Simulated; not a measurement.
# Stretching the Na chain started as a zigzag

Wanted: energy, moment and open channels of the Na chain started as a zigzag from 12 % compression to 30 % stretch.

Main program and level: unnamed code; DFT PBE, plane waves, PAW; relaxation of a chain's period, in the first sound run; inputs show where later runs differ.

Most raw output is cut from this account.

## 1. The structure

The cell holds 2 atoms: 2 Na. Its edges and angles: a = 9.000 Å, b = 7.500 Å, c = 5.570 Å, α = 90.0°, β = 90.0°, γ = 90.0°. Vacuum lies along a and b. The structure's axis is c.

## 2. Relaxation of atoms and period

Band widths follow the bond lengths, so the chain is relaxed first. The atoms and the third cell vector are free; the box across stays fixed as vacuum. Moments are seeded so that a magnetic state can form if it lies lower. A Fermi-Dirac smearing is set since the result may be a metal. The pressure printed is a third of the stress's trace over the whole box, vacuum included; only the stress along the axis is relaxed.

Input file input.yaml:

```yaml
crystal:
  lattice:
    - [9.0, 0.0, 0.0]
    - [0.0, 7.5, 0.0]
    - [0.0, 0.0, 5.5696334158]
  atoms:
    - { symbol: Na, position: [0.417738149, 0.5, 0.0], spin: 0.5 }
    - { symbol: Na, position: [0.582261851, 0.5, 0.5], spin: 0.5 }
magnetization:
  spin_polarized: true
kpoints:
  mp_grid: { grid: [1, 1, 15] }
scf:
  occupations: { method: fermi_dirac, width: 0.05 }
hamiltonian:
  xc: pbe
relax:
  cell: { fix: [a, b, alpha, beta, gamma] }
  max_steps: 60
```

Command:

```sh
> dft run input.yaml --threads 4 --pin off --max-ram 8192MiB --backend cpu --events-out ev --progress --plain --runs-dir out
```

Elapsed: 31 s, on 4 threads of Arm Neoverse V2, shared host; peak memory 0.53 GiB.

The steps of the relaxation:

| step | energy less that of the first step (eV) | largest force component (eV/Å) | pressure (GPa) | volume (Å³) |
| --- | --- | --- | --- | --- |
| 1 | 0.0000 | 0.2030 | -0.07 | 375.95 |
| 2 | -0.0192 | 0.1751 | -0.10 | 374.39 |
| 3 | -0.0657 | 0.0527 | -0.23 | 367.99 |
| 4 | -0.0949 | 0.0051 | -0.30 | 349.19 |
| 5 | -0.1153 | 0.0270 | -0.32 | 331.00 |
| 6 | -0.1290 | 0.0220 | -0.31 | 312.69 |
| 7 | -0.1314 | 0.0015 | -0.28 | 304.32 |
| 8* | -0.1308 | 0.0017 | -0.28 | 304.32 |

Relaxation steps marked * repeat the geometry before them on a plane-wave basis chosen anew for their cell, so energy and pressure can jump there.

Forces are held to the 8 operations that the run works with; a distortion that breaks them can't arise in this run.

| cell as run | before | after | change |
| --- | --- | --- | --- |
| c (Å) | 5.570 | 4.509 | -19.1 % |

The atoms that moved most (Å, along periodic axes as changes of fractional coordinates times the final cell, across vacuum about the mean position):

| atom | dx | dy | dz | length |
| --- | --- | --- | --- | --- |
| Na1 | -0.529 | 0.000 | 0.000 | 0.529 |
| Na2 | 0.529 | 0.000 | 0.000 | 0.529 |

The relaxed structure:

```
Na
1.0
     9.00000    0.00000    0.00000
     0.00000    7.50000    0.00000
     0.00000    0.00000    4.50851
Na
2
Direct
  0.35897 0.50000 0.00000
  0.64103 0.50000 0.50000
```

Numbers from this step:

- energy at zero smearing: -2971.9873 eV
- cell length along the wire: 4.509 Å

The cell's length comes to 4.509 Å with no moment. That is -19 % against the start, more than a small adjustment.

## 3. Strain along the wire, period over the relaxed period 0.88, k-mesh 1×1×21

This step: DFT PBE, plane waves, PAW; relaxation at a fixed period.

The period is set to 0.88 times the relaxed one and the atoms relax within it: the two rows can move towards or away from each other, so bond angles take up part of the strain.

The cell differs from the one that the last finished run ended in (c 4.509 → 3.967 Å).

input.yaml, the sections that differ from step 2:

```yaml
crystal:
  lattice:
    - [9.0, 0.0, 0.0]
    - [0.0, 7.5, 0.0]
    - [0.0, 0.0, 3.9674880459]
  atoms:
    - { symbol: Na, position: [0.358966218, 0.5, 0.0], spin: 0.5 }
    - { symbol: Na, position: [0.641033782, 0.5, 0.5], spin: 0.5 }
kpoints:
  mp_grid: { grid: [1, 1, 21] }
relax:
  max_steps: 40
# magnetization, scf, hamiltonian: as in step 2
```

Elapsed: 19 s, on 4 threads; peak memory 0.46 GiB.

Step by step:

| step | energy less that of the first step (eV) | largest force component (eV/Å) |
| --- | --- | --- |
| 1 | 0.0000 | 0.1960 |
| 2 | -0.0088 | 0.1573 |
| 3 | -0.0265 | 0.0209 |
| 4 | -0.0269 | 0.0059 |

Forces are held to the 8 operations that the run works with; a distortion that breaks them can't arise in this run.

The atoms that moved most (Å):

| atom | dx | dy | dz | length |
| --- | --- | --- | --- | --- |
| Na1 | -0.153 | 0.000 | 0.000 | 0.153 |
| Na2 | 0.153 | 0.000 | 0.000 | 0.153 |

Final coordinates:

```
Na
1.0
     9.00000    0.00000    0.00000
     0.00000    7.50000    0.00000
     0.00000    0.00000    3.96749
Na
2
Direct
  0.34192 0.50000 0.00000
  0.65808 0.50000 0.50000
```

Numbers from this step:

```
energy at zero smearing : -2971.9747 eV
total moment            : 0.1643 μB
absolute moment         : 0.2015 μB
```

The relaxation ends 13 meV an atom lower, with a largest force component of 0.0059 eV/Å.

## 4. The chain at a fixed length, period over the relaxed period 0.88, k-mesh 1×1×21

This step: DFT PBE, plane waves, PAW; channels and complex bands of a perfect chain.

The period is set to 0.88 times the relaxed one: the two rows can move towards or away from each other, so bond angles take up part of the strain.

input.yaml, the sections that differ from step 3:

```yaml
crystal:
  lattice:
    - [9.0, 0.0, 0.0]
    - [0.0, 7.5, 0.0]
    - [0.0, 0.0, 3.9674880459]
  atoms:
    - { symbol: Na, position: [0.3419201692, 0.5, 0.0], spin: 0.5 }
    - { symbol: Na, position: [0.6580798308, 0.5, 0.5], spin: 0.5 }
output:
  transmission:
    e_range: [-2, 2]
    de: 0.035
    kmesh: [1, 1]
    reduced_basis: true
    leads: [[0, 0]]
  stress: true
# magnetization, kpoints, scf, hamiltonian: as in step 3
# relax: removed
```

Elapsed: 63 s, on 4 threads; peak memory 0.51 GiB; 1.9 min of CPU time.

This step gave:

```
absolute moment                                           : 0.2013 μB
channels at the energy nearest the Fermi level, spin up   : 2
channels at the energy nearest the Fermi level, spin down : 1
conductance of the lead as this run defines it            : 1.496 G₀
band gap                                                  : 0 eV
```

Table of open channels of the lead by energy, zero at the Fermi level:

| energy (eV) | spin up | spin down |
| --- | --- | --- |
| -2.000 | 0 | 0 |
| -1.895 | 1 | 1 |
| -1.790 | 1 | 1 |
| -1.685 | 1 | 1 |
| -1.615 | 1 | 1 |
| -1.510 | 1 | 1 |
| -1.405 | 1 | 1 |
| -1.300 | 1 | 1 |
| -1.195 | 1 | 1 |
| -1.090 | 1 | 1 |
| -0.985 | 1 | 1 |
| -0.915 | 1 | 1 |
| -0.810 | 1 | 1 |
| -0.705 | 1 | 1 |
| -0.600 | 1 | 1 |
| -0.495 | 1 | 1 |
| -0.390 | 1 | 1 |
| -0.285 | 1 | 1 |
| -0.215 | 1 | 1 |
| -0.110 | 1 | 1 |
| -0.005 | 2 | 1 |
| 0.100 | 2 | 2 |
| 0.205 | 2 | 2 |
| 0.310 | 2 | 2 |
| 0.415 | 2 | 2 |
| 0.485 | 2 | 2 |
| 0.590 | 2 | 2 |
| 0.695 | 3 | 2 |
| 0.800 | 3 | 3 |
| 0.905 | 3 | 3 |
| 1.010 | 3 | 3 |
| 1.115 | 3 | 3 |
| 1.185 | 4 | 3 |
| 1.290 | 2 | 4 |
| 1.395 | 2 | 4 |
| 1.500 | 2 | 2 |
| 1.605 | 2 | 2 |
| 1.710 | 4 | 2 |
| 1.815 | 4 | 4 |
| 1.885 | 4 | 4 |

At the computed energy nearest the Fermi level there are 2 spin-up and 1 spin-down channels, and the thermal average gives 1.50 G₀.

## 5. At a strained period, period over the relaxed period 0.92, k-mesh 1×1×20

This step: DFT PBE, plane waves, PAW; relaxation at a fixed period.

The period is set to 0.92 times the relaxed one and the atoms relax within it: the two rows can move towards or away from each other, so bond angles take up part of the strain.

The cell differs from the one that the last finished run ended in (c 3.967 → 4.148 Å).

input.yaml, the sections that differ from step 4:

```yaml
crystal:
  lattice:
    - [9.0, 0.0, 0.0]
    - [0.0, 7.5, 0.0]
    - [0.0, 0.0, 4.1478284116]
  atoms:
    - { symbol: Na, position: [0.358966218, 0.5, 0.0], spin: 0.5 }
    - { symbol: Na, position: [0.641033782, 0.5, 0.5], spin: 0.5 }
kpoints:
  mp_grid: { grid: [1, 1, 20] }
relax:
  max_steps: 40
# magnetization, scf, hamiltonian: as in step 4
# output: removed
```

Wall time 18 s (4 threads); peak memory 0.47 GiB; 26 s of CPU time.

Step by step:

| step | energy less that of the first step (eV) | largest force component (eV/Å) |
| --- | --- | --- |
| 1 | 0.0000 | 0.1165 |
| 2 | -0.0030 | 0.0968 |
| 3 | -0.0102 | 0.0094 |
| 4 | -0.0102 | 0.0094 |

Forces are held to the 8 operations that the run works with; a distortion that breaks them can't arise in this run.

The atoms that moved most (Å):

| atom | dx | dy | dz | length |
| --- | --- | --- | --- | --- |
| Na1 | -0.084 | 0.000 | 0.000 | 0.084 |
| Na2 | 0.084 | 0.000 | 0.000 | 0.084 |

The relaxed structure:

```xyz
2
Lattice="9.0000 0.0000 0.0000 0.0000 7.5000 0.0000 0.0000 0.0000 4.1478" Properties=species:S:1:pos:R:3
Na    3.1471    3.7500    0.0000
Na    5.8529    3.7500    2.0739
```

The relaxation ends 5.1 meV an atom lower, with a largest force component of 0.0094 eV/Å. No moment survives the cycle: this start ends non-magnetic.

## 6. At a set period, period over the relaxed period 0.92, k-mesh 1×1×20

This step: DFT PBE, plane waves, PAW; channels and complex bands of a perfect chain.

The period is set to 0.92 times the relaxed one: the two rows can move towards or away from each other, so bond angles take up part of the strain.

input.yaml, the sections that differ from step 5:

```yaml
crystal:
  lattice:
    - [9.0, 0.0, 0.0]
    - [0.0, 7.5, 0.0]
    - [0.0, 0.0, 4.1478284116]
  atoms:
    - { symbol: Na, position: [0.3496820292, 0.5, 0.0], spin: 0.5 }
    - { symbol: Na, position: [0.6503179708, 0.5, 0.5], spin: 0.5 }
output:
  transmission:
    e_range: [-2, 2]
    de: 0.035
    kmesh: [1, 1]
    reduced_basis: true
    leads: [[0, 0]]
  stress: true
# magnetization, kpoints, scf, hamiltonian: as in step 5
# relax: removed
```

Elapsed: 67 s, on 4 threads; peak memory 0.51 GiB; 2.2 min of CPU time.

At the computed energy nearest the Fermi level there are 1 spin-up and 1 spin-down channels, and the thermal average gives 1.22 G₀.

For the conductance of the lead as this run defines it, step 4 gave 1.50 G₀; this run, with period over the relaxed period 0.92 and k-mesh 1×1×20, gives 1.22 G₀ (-19 %).

## 7. Strain along the wire, period over the relaxed period 0.96, k-mesh 1×1×19

This step: DFT PBE, plane waves, PAW; relaxation at a fixed period.

The period is set to 0.96 times the relaxed one and the atoms relax within it: the two rows can move towards or away from each other, so bond angles take up part of the strain.

The cell differs from the one that the last finished run ended in (c 4.148 → 4.328 Å).

input.yaml, the sections that differ from step 6:

```yaml
crystal:
  lattice:
    - [9.0, 0.0, 0.0]
    - [0.0, 7.5, 0.0]
    - [0.0, 0.0, 4.3281687774]
  atoms:
    - { symbol: Na, position: [0.358966218, 0.5, 0.0], spin: 0.5 }
    - { symbol: Na, position: [0.641033782, 0.5, 0.5], spin: 0.5 }
kpoints:
  mp_grid: { grid: [1, 1, 19] }
relax:
  max_steps: 40
# magnetization, scf, hamiltonian: as in step 6
# output: removed
```

It took 11 s on 4 threads; peak memory 0.46 GiB; 16 s of CPU time.

Step by step:

| step | energy less that of the first step (eV) | largest force component (eV/Å) |
| --- | --- | --- |
| 1 | 0.0000 | 0.0418 |
| 2 | -0.0004 | 0.0361 |
| 3 | -0.0015 | 0.0019 |

Forces are held to the 8 operations that the run works with; a distortion that breaks them can't arise in this run.

The atoms that moved most (Å):

| atom | dx | dy | dz | length |
| --- | --- | --- | --- | --- |
| Na1 | -0.034 | 0.000 | 0.000 | 0.034 |
| Na2 | 0.034 | 0.000 | 0.000 | 0.034 |

The relaxed structure:

```cif
data_structure
_symmetry_space_group_name_H-M 'P 1'
_symmetry_Int_Tables_number 1
_cell_length_a 9.0000
_cell_length_b 7.5000
_cell_length_c 4.3282
_cell_angle_alpha 90.000
_cell_angle_beta 90.000
_cell_angle_gamma 90.000
_cell_volume 292.15
loop_
_atom_site_label
_atom_site_type_symbol
_atom_site_fract_x
_atom_site_fract_y
_atom_site_fract_z
_atom_site_occupancy
Na1 Na 0.35514 0.50000 0.00000 1
Na2 Na 0.64486 0.50000 0.50000 1
```

The relaxation ends 0.7 meV an atom lower, with a largest force component of 0.0019 eV/Å. No moment survives the cycle: this start ends non-magnetic.

## 8. The chain at a fixed length, period over the relaxed period 0.96, k-mesh 1×1×19

This step: DFT PBE, plane waves, PAW; channels and complex bands of a perfect chain.

The period is set to 0.96 times the relaxed one: the two rows can move towards or away from each other, so bond angles take up part of the strain.

input.yaml, the sections that differ from step 7:

```yaml
crystal:
  lattice:
    - [9.0, 0.0, 0.0]
    - [0.0, 7.5, 0.0]
    - [0.0, 0.0, 4.3281687774]
  atoms:
    - { symbol: Na, position: [0.3551431719, 0.5, 0.0], spin: 0.5 }
    - { symbol: Na, position: [0.6448568281, 0.5, 0.5], spin: 0.5 }
output:
  transmission:
    e_range: [-2, 2]
    de: 0.035
    kmesh: [1, 1]
    reduced_basis: true
    leads: [[0, 0]]
  stress: true
# magnetization, kpoints, scf, hamiltonian: as in step 7
# relax: removed
```

It took 69 s on 4 threads; peak memory 0.51 GiB.

At the computed energy nearest the Fermi level there are 1 spin-up and 1 spin-down channels, and the thermal average gives 1.01 G₀.

For the conductance of the lead as this run defines it, step 4 gave 1.50 G₀; this run, with period over the relaxed period 0.96 and k-mesh 1×1×19, gives 1.01 G₀ (-33 %).

## 9. At a strained period, period over the relaxed period 1, k-mesh 1×1×18

This step: DFT PBE, plane waves, PAW; relaxation at a fixed period.

The period is set to 1.0 times the relaxed one and the atoms relax within it, as the point of reference.

input.yaml, the sections that differ from step 8:

```yaml
crystal:
  lattice:
    - [9.0, 0.0, 0.0]
    - [0.0, 7.5, 0.0]
    - [0.0, 0.0, 4.5085091431]
  atoms:
    - { symbol: Na, position: [0.358966218, 0.5, 0.0], spin: 0.5 }
    - { symbol: Na, position: [0.641033782, 0.5, 0.5], spin: 0.5 }
kpoints:
  mp_grid: { grid: [1, 1, 18] }
relax:
  max_steps: 40
# magnetization, scf, hamiltonian: as in step 8
# output: removed
```

Wall time 7.9 s (4 threads); peak memory 0.48 GiB; 10 s of CPU time.

Hardly anything moved in the relaxation; the energy changed by under 0.2 meV an atom.

The starting moments have collapsed: the run ends non-magnetic.

## 10. At a set period, period over the relaxed period 1, k-mesh 1×1×18

This step: DFT PBE, plane waves, PAW; channels and complex bands of a perfect chain.

The period is set to 1.0 times the relaxed one, as the point of reference.

Changes to input.yaml since step 9:

```diff
@@ -16,3 +16,9 @@
   xc: pbe
-relax:
-  max_steps: 40
+output:
+  transmission:
+    e_range: [-2, 2]
+    de: 0.035
+    kmesh: [1, 1]
+    reduced_basis: true
+    leads: [[0, 0]]
+  stress: true
```

The job ended after 63 s (4 threads; peak memory 0.5 GiB).

Table of open channels of the lead by energy, zero at the Fermi level:

| energy (eV) | spin up | spin down |
| --- | --- | --- |
| -1.895 | 0 | 0 |
| -1.790 | 1 | 1 |
| -1.685 | 1 | 1 |
| -1.615 | 1 | 1 |
| -1.510 | 1 | 1 |
| -1.405 | 1 | 1 |
| -1.300 | 1 | 1 |
| -1.195 | 1 | 1 |
| -1.090 | 1 | 1 |
| -0.985 | 1 | 1 |
| -0.915 | 1 | 1 |
| -0.810 | 1 | 1 |
| -0.705 | 1 | 1 |
| -0.600 | 1 | 1 |
| -0.495 | 1 | 1 |
| -0.390 | 1 | 1 |
| -0.285 | 1 | 1 |
| -0.215 | 1 | 1 |
| -0.110 | 1 | 1 |
| -0.005 | 1 | 1 |
| 0.100 | 1 | 1 |
| 0.205 | 1 | 1 |
| 0.310 | 2 | 2 |
| 0.415 | 2 | 2 |
| 0.485 | 2 | 2 |
| 0.590 | 2 | 2 |
| 0.695 | 2 | 2 |
| 0.800 | 2 | 2 |
| 0.905 | 3 | 3 |
| 1.010 | 3 | 3 |
| 1.115 | 3 | 3 |
| 1.185 | 1 | 1 |
| 1.290 | 4 | 4 |
| 1.395 | 4 | 4 |
| 1.500 | 4 | 4 |
| 1.605 | 4 | 4 |
| 1.710 | 4 | 4 |
| 1.815 | 4 | 4 |
| 1.885 | 4 | 4 |

At the computed energy nearest the Fermi level there are 1 spin-up and 1 spin-down channels, and the thermal average gives 1.00 G₀.

For the conductance of the lead as this run defines it, step 4 gave 1.50 G₀; this run, with period over the relaxed period 1 and k-mesh 1×1×18, gives 1.00 G₀ (-33 %).

## 11. Strain along the wire, period over the relaxed period 1.04, k-mesh 1×1×18

This step: DFT PBE, plane waves, PAW; relaxation at a fixed period.

The period is set to 1.04 times the relaxed one and the atoms relax within it: the two rows can move towards or away from each other, so bond angles take up part of the strain.

The cell differs from the one that the last finished run ended in (c 4.509 → 4.689 Å).

input.yaml, the sections that differ from step 10:

```yaml
crystal:
  lattice:
    - [9.0, 0.0, 0.0]
    - [0.0, 7.5, 0.0]
    - [0.0, 0.0, 4.6888495088]
  atoms:
    - { symbol: Na, position: [0.358966218, 0.5, 0.0], spin: 0.5 }
    - { symbol: Na, position: [0.641033782, 0.5, 0.5], spin: 0.5 }
relax:
  max_steps: 40
# magnetization, kpoints, scf, hamiltonian: as in step 10
# output: removed
```

Wall time 12 s (4 threads); peak memory 0.49 GiB; 18 s of CPU time.

The relaxation ends 0.7 meV an atom lower, with a largest force component of 0.0015 eV/Å.

## 12. The chain at a fixed length, period over the relaxed period 1.04, k-mesh 1×1×18

This step: DFT PBE, plane waves, PAW; channels and complex bands of a perfect chain.

The period is set to 1.04 times the relaxed one: the two rows can move towards or away from each other, so bond angles take up part of the strain.

input.yaml, the sections that differ from step 11:

```yaml
crystal:
  lattice:
    - [9.0, 0.0, 0.0]
    - [0.0, 7.5, 0.0]
    - [0.0, 0.0, 4.6888495088]
  atoms:
    - { symbol: Na, position: [0.3631179482, 0.5, 0.0], spin: 0.5 }
    - { symbol: Na, position: [0.6368820518, 0.5, 0.5], spin: 0.5 }
output:
  transmission:
    e_range: [-2, 2]
    de: 0.035
    kmesh: [1, 1]
    reduced_basis: true
    leads: [[0, 0]]
  stress: true
# magnetization, kpoints, scf, hamiltonian: as in step 11
# relax: removed
```

Elapsed: 65 s, on 4 threads; peak memory 0.5 GiB.

At the computed energy nearest the Fermi level there are 1 spin-up and 1 spin-down channels, and the thermal average gives 1.00 G₀. The change of length costs 0.002 eV a cell and leaves no moment.

## 13. Strain along the wire, period over the relaxed period 1.08, k-mesh 1×1×17

This step: DFT PBE, plane waves, PAW; relaxation at a fixed period.

The period is set to 1.08 times the relaxed one and the atoms relax within it: the two rows can move towards or away from each other, so bond angles take up part of the strain.

The cell differs from the one that the last finished run ended in (c 4.689 → 4.869 Å).

input.yaml, the sections that differ from step 12:

```yaml
crystal:
  lattice:
    - [9.0, 0.0, 0.0]
    - [0.0, 7.5, 0.0]
    - [0.0, 0.0, 4.8691898745]
  atoms:
    - { symbol: Na, position: [0.358966218, 0.5, 0.0], spin: 0.5 }
    - { symbol: Na, position: [0.641033782, 0.5, 0.5], spin: 0.5 }
kpoints:
  mp_grid: { grid: [1, 1, 17] }
relax:
  max_steps: 40
# magnetization, scf, hamiltonian: as in step 12
# output: removed
```

Wall time 12 s (4 threads); peak memory 0.49 GiB; 19 s of CPU time.

The relaxation ends 2.4 meV an atom lower, with a largest force component of 0.0066 eV/Å.

[end of part 1 of 2]

[Logs are printed without paths, hosts, clocks, repeated set-up lines and the standing remarks that a program may print on its own settings, such as how far it seeks lower states.]

[Hosts, paths, dates, database ids (printed as entryN), source tags and the programs' standing remarks are cut or masked in the printed files.]
